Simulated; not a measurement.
Records of electronic-structure calculations.

```cif
data_mg3as
_symmetry_space_group_name_H-M 'P6_3/mmc'
_symmetry_Int_Tables_number 194
_cell_length_a 5.9334
_cell_length_b 5.9334
_cell_length_c 5.2807
_cell_angle_alpha 90.000
_cell_angle_beta 90.000
_cell_angle_gamma 120.000
_cell_volume 161.00
loop_
_atom_site_label
_atom_site_type_symbol
_atom_site_symmetry_multiplicity
_atom_site_Wyckoff_symbol
_atom_site_fract_x
_atom_site_fract_y
_atom_site_fract_z
_atom_site_occupancy
As1 As 2 c 0.33333 0.66667 0.25000 1
Mg1 Mg 6 h 0.83213 0.66427 0.25000 1
_calc_subject 'Mg3As: relaxing a made-up structure'
_calc_method 'DFT, r2SCAN, plane-wave PAW, files of the set soft_1, scalar-relativistic, no spin, cell and ions relaxed at zero pressure; PAW set soft_1'
_calc_program 'unnamed code'
_calc_settings 'cutoff 500 eV, 5×5×5 k-mesh, Fermi-Dirac occupations, smearing width 0.05 eV, PAW set soft 1'
_calc_cost '1 run, 18 s in all on 4 threads of Intel Xeon Platinum 8488C (Sapphire Rapids), shared host (the runs of this entry)'
_calc_space_group_relaxed 'P6_3/mmc'
_calc_conventional_cell 'a = 5.933, b = 5.933, c = 5.281 Å; α = 90.0°, β = 90.0°, γ = 120.0°'
_calc_volume_per_atom '20.13 Å³ (guess 21.02)'
```

[Logs are printed without paths, hosts, clocks, repeated set-up lines and the standing remarks that a program may print on its own settings, such as how far it seeks lower states.]

[Hosts, paths, dates, database ids (printed as entryN), source tags and the programs' standing remarks are cut or masked in the printed files.]
